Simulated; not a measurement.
Entries from a set of simulations; values are calculated unless marked as measured.

**2H-WS2 bilayer (2H stacking) in a perpendicular field**

The cell holds 6 atoms: 4 S and 2 W. Cell: a = 3.157 Å, b = 3.157 Å, c = 27.234 Å, α = 90.0°, β = 90.0°, γ = 120.0°. Regions: layer 1: 2H-WS2, 3 atoms (2 S and 1 W); layer 2: 2H-WS2, 3 atoms (2 S and 1 W). Vacuum lies along c.

```xyz
6
Lattice="3.1568 0.0000 0.0000 -1.5784 2.7339 0.0000 0.0000 0.0000 27.2344" Properties=species:S:1:pos:R:3
S     0.0000    1.8226    9.0000
W     0.0000    0.0000   10.5765
S     0.0000    1.8226   12.1511
S     0.0000    0.0000   15.0832
W     0.0000    1.8226   16.6578
S     0.0000    0.0000   18.2344
```

| Quantity | Value |
| --- | --- |
| method | plane-wave DFT, PBE-D3(BJ), built-in PAW (and 1 further level or step) |
| program | unnamed code |
| settings of one run | cutoff 420 eV, 18×18×1 k-mesh, smearing width 0.02585 eV, 2 layers, stack 2H-WS2 bilayer (2H stacking), PAW set soft 2 |
| cost | 6 runs, 7.9 min in all on 2 threads of Arm Neoverse N1, shared host (the runs of this entry) |
| notes | The program’s warnings: xc potential rough in thin density. Semilocal functionals give gaps that are too small, and excitons are not included. Spin-orbit coupling is left out, which matters for the bands of elements this heavy. |
| gap without field | 1.35 eV |
| ionisation energy, upper face | 5.27 eV |
| electron affinity, upper face | 3.91 eV |
| equivalent conductor thickness, atoms held | 10.3 Å |

The induced dipole equals that of a perfect conductor 10.27 Å thick, while the outer atoms lie 9.23 Å apart; an out-of-plane ε follows only once a thickness t is chosen, by 1 − 1/ε = 10.27 Å / t. The gap goes from 1.35 eV to 1.29 eV at 0.3 V/Å.

[Logs are printed without paths, hosts, clocks, repeated set-up lines and the standing remarks that a program may print on its own settings, such as how far it seeks lower states.]

[Hosts, paths, dates, database ids (printed as entryN), source tags and the programs' standing remarks are cut or masked in the printed files.]

[Maps of the electrostatic potential energy from the program leave out the sawtooth potential of an applied field or a dipole correction, so their vacuum need not be flat; planar profiles and work functions include it.]
